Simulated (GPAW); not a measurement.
# Ir/1 ML Fe on Ir(001), 2 substrate layers: exchange couplings by hand from total energies

Aim: get Heisenberg couplings of Ir/1 ML Fe on Ir(001), 2 substrate layers from the energies of collinear orders, with pencil and paper, and test them on an order left out of the fit.

Calculated with GPAW 26.7.0; PBE; plane waves with GPAW's PAW setups, scalar-relativistic.

## 1. Starting point

The cell holds 4 atoms: 3 Ir and 1 Fe. Its edges and angles: a = 2.709 Å, b = 2.709 Å, c = 19.474 Å, α = 90.0°, β = 90.0°, γ = 90.0°. pseudomorphic film on the substrate's lattice, hard-sphere layer spacings, unrelaxed, 14 A of vacuum. Vacuum lies along c.

Coordinates:

```cif
data_structure
_symmetry_space_group_name_H-M 'P 1'
_symmetry_Int_Tables_number 1
_cell_length_a 2.7091
_cell_length_b 2.7091
_cell_length_c 19.4744
_cell_angle_alpha 90.000
_cell_angle_beta 90.000
_cell_angle_gamma 90.000
_cell_volume 142.92
loop_
_atom_site_label
_atom_site_type_symbol
_atom_site_fract_x
_atom_site_fract_y
_atom_site_fract_z
_atom_site_occupancy
Ir1 Ir 0.00000 0.00000 0.35945 1
Ir2 Ir 0.50000 0.50000 0.45781 1
Fe3 Fe 0.00000 0.00000 0.54918 1
Ir4 Ir 0.50000 0.50000 0.64055 1
```

## 2. The parallel order

All energies count from this run.

order1.py reads:

```python
import json
import numpy as np
from ase import Atoms
from ase.parallel import paropen, parprint
from gpaw import GPAW

atoms = Atoms(['Ir', 'Ir', 'Fe', 'Ir'],
    cell=[[2.709068, 0.0, 0.0],
         [0.0, 2.709068, 0.0],
         [0.0, 0.0, 19.474399]],
    scaled_positions=[[0.0, 0.0, 0.359446],
         [0.5, 0.5, 0.457811],
         [0.0, 0.0, 0.549183],
         [0.5, 0.5, 0.640554]],
    pbc=True,
    magmoms=[0.0, 0.0, 2.8, 0.0])
atoms.calc = GPAW(mode={'name': 'pw', 'ecut': 550},
    xc='PBE',
    kpts={'size': (10, 10, 1), 'gamma': True},
    occupations={'name': 'fermi-dirac', 'width': 0.05},
    convergence={'density': 1e-05, 'energy': 1e-05},
    maxiter=200,
    symmetry={'tolerance': 1e-4},
    txt='order1.txt')
e = atoms.get_potential_energy(force_consistent=True)
res = {'free_energy': e, 'energy_sigma0': atoms.get_potential_energy(), 'fermi_energy': atoms.calc.get_fermi_level()}
res['moments'] = atoms.get_magnetic_moments().tolist()
res['total'] = atoms.get_magnetic_moment()
parprint('site moments (muB):', np.round(res['moments'], 3))
parprint(f"total moment: {res['total']:.3f} muB")
parprint(f'free energy: {e:.6f} eV')
atoms.calc.write('order1.gpw')
with paropen('results.json', 'w') as f:
    json.dump(res, f)
```

Started as:

```console
$ OMP_NUM_THREADS=1 mpirun -n 4 gpaw python order1.py > order1.log
```

The log of the run:

```text
site moments (muB): [-0.014  0.034  2.363  0.186]
total moment: 2.664 muB
free energy: -34.737755 eV

--- order1.txt ---
Input parameters:
  mode=PW(ecut=550),
  convergence={'density': 1e-05, 'energy': 1e-05},
  kpts=MonkhorstPack(size=(10, 10, 1), gamma=True),
  maxiter=200,
  occupations=Occupations(name='fermi-dirac', width=0.05),
  symmetry=Symmetry(tolerance=0.0001),
  xc=XC(name='PBE')

[...]
|         21 |        -0.058 |     1.000 |         0.752 |     1.000 |
[...]
|         31 |         2.618 |     0.000 |         3.275 |     0.000 |
|         32 |         2.775 |     0.000 |         3.370 |     0.000 |
|         33 |         3.964 |     0.000 |         4.064 |     0.000 |
|        ... |               |           |               |           |
|         37 |        10.417 |     0.000 |        10.494 |     0.000 |

No gap
No difference between direct/indirect transitions

[key lines of the parts left out:]
Free energy:     -34.737755
Converged in 22 steps
dipole moment: (-16.425798, -16.425798, 0.022767)  # |e|*Ang
Fermi level: 1.791
```

Run time: 58 s. Hardware: 4 MPI ranks of Arm Neoverse V1, shared host; peak memory 0.99 GiB; 3.9 min of CPU time.

Spin moment in the augmentation sphere by atom:

```tsv
atom	spin moment in the augmentation sphere (μB)
Ir1	-0.01
Ir2	0.03
Fe3	2.36
Ir4	0.19
```

Numbers from this step:

```
magnetization : 2.664 μB
final state   : ferromagnetic
```

After 22 cycles the largest moment stands at 2.36 μB.

## 3. The orders used for the fit

The other orders were run with the same settings, on meshes that hold the same points. Free energies (smearing 0.05 eV, its entropy term included) are divided by the number of Fe atoms; q is in fractions of the reciprocal vectors of the first run's cell.

```tsv
order	atoms	mesh	free energy (eV)	eV per Fe	largest moment (μB)
F +	4	10×10×1	-34.7378	-34.7378	2.36
AF q=(1/2,1/2,0) +-	8	5×10×1	-69.5193	-34.7596	2.39
```

## 4. Counting neighbours

With E = −Σ J e_i·e_j over ordered pairs of unit vectors, turning a neighbour from parallel to opposed costs 2J a Fe atom. So an order lies 2 Σ n J over the parallel one, n being the opposed neighbours in each shell.

```tsv
shell	distance (Å)	neighbours	opposed in AF q=(1/2,1/2,0) +-	opposed in AF q=(0,1/2,0) +-
J1	2.71	4	4	2
J2	3.83	4	0	4
```

Only J1 is kept.

## 5. Solving

```
2 × 4 × J1 = -21.90 meV    (AF q=(1/2,1/2,0) +-)
J1 = -2.74 meV
```

## 6. The test

The couplings now give the orders that were left out:

```
2 × 2 × (-2.74) = -10.96 meV    (AF q=(0,1/2,0) +-)
```

The runs themselves:

```tsv
order	atoms	mesh	free energy (eV)	eV per Fe	largest moment (μB)	over the parallel order (meV)	foretold (meV)
AF q=(0,1/2,0) +-	8	10×5×1	-69.5128	-34.7564	2.38	-18.65	-10.96
```

## 7. One more shell

The miss asks for the next shell, which takes one more order into the fit and leaves none for a test.

```
2 × 4 × J1 = -21.90 meV    (AF q=(1/2,1/2,0) +-)
2 × 2 × J1 + 2 × 4 × J2 = -18.65 meV    (AF q=(0,1/2,0) +-)
J1 = -2.74 meV
J2 = -0.96 meV
```

## 8. Outcome

| Quantity | Value |
| --- | --- |
| J1 (Fe–Fe at 2.71 Å) | -2.74 meV |
| largest miss on the orders left out | 7.7 meV |
| J1 with 2 shells | -2.74 meV |
| J2 with 2 shells | -0.96 meV |

**Reading.** The model misses the order left out by 7.7 meV, 35 % of the span of the orders, so it fails: these couplings alone don't describe the crystal. With the next shell added the couplings are J1 = -2.74 and J2 = -0.96 meV, untested. The first dropped shell that the test feels is J2 at 3.83 Å. The site moments spread by 1.3 % over the orders. In a metal couplings reach far, and the mesh was not tested. The couplings are effective ones: further shells with opposed neighbours are folded into them or show in the miss. No mean-field temperature is given: it needs a model that holds, an unfrustrated order and couplings in all three dimensions.

[Logs and program files are shortened in this print: banners, set-up blocks, solver, clock and traceback lines can be left out without a mark of their own.]

[Logs are printed without paths, hosts, clocks, repeated set-up lines and the standing remarks that a program may print on its own settings, such as how far it seeks lower states.]

[Hosts, paths, dates, database ids (printed as entryN), source tags and the programs' standing remarks are cut or masked in the printed files.]

[Where a cell is said to come from a database of computed structures, the database is the Materials Project.]
